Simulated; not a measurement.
Computed results, one entry a study.

## Structural relaxation of C(110) slab, H on the bottom face (210 atoms)

The cell holds 210 atoms: 180 C and 30 H. Cell: a = 12.611 Å, b = 10.701 Å, c = 19.196 Å, α = 90.0°, β = 90.0°, γ = 90.0°. It derives from C (diamond-structure). diamond-structure C (a = 3.567 A), (110) slab of 6 atomic planes, 5 x 3 surface cells, H on the broken bonds of the bottom face, 12 A of vacuum; displaced by a Gaussian of 0.02 A; then relaxed. Regions: slab, 180 atoms (180 C); hydrogen, 30 atoms (30 H). Vacuum lies along c.

* method: Kohn-Sham DFT, PBE+D3(BJ), PAW (set soft_2), plane waves
* program: unnamed code
* settings of one run: cutoff 420 eV, 1×1×1 k-mesh, Gaussian occupations, smearing width 0.025 eV, threads 4, repeats 1×1×1
* cost: 3 runs, 5.1 min in all on 4 threads of Intel Xeon Platinum 8375C at 2.90GHz (Ice Lake), shared host (the runs of this entry)
* notes: One k-point samples the zone, so gaps and level spacings can miss the band edges. The program’s warnings: xc potential rough in thin density. The main run has no spin polarisation, so any moments at edges, vacancies or dangling bonds can’t form in it.
* energy change in the relaxation: -78.31 meV/atom
* r.m.s. displacement: 0.089 Å
* largest displacement: 0.257 Å
* free energy per atom: -217.2047 eV/atom
* r.m.s. force component: 0.6049 eV/Å
* spacing of highest filled and lowest empty level: 1.102 eV
* wall time of the 3 DFT runs: 5.1 min

Relaxation lowers the energy by 78.3 meV/atom and moves atoms by 0.089 Å r.m.s.; the r.m.s. force component goes from 1.4 to 0.60 eV/Å, held atoms included, and the gap from 0.637 to 1.10 eV. By the final cutoffs no bond was broken or made. First to last step the energy falls by 16.444 eV; the largest move, 0.26 Å, is that of C23, with 1 other atom within 2 % of it.

[Hosts, paths, dates, database ids (printed as entryN), source tags and the programs' standing remarks are cut or masked in the printed files.]
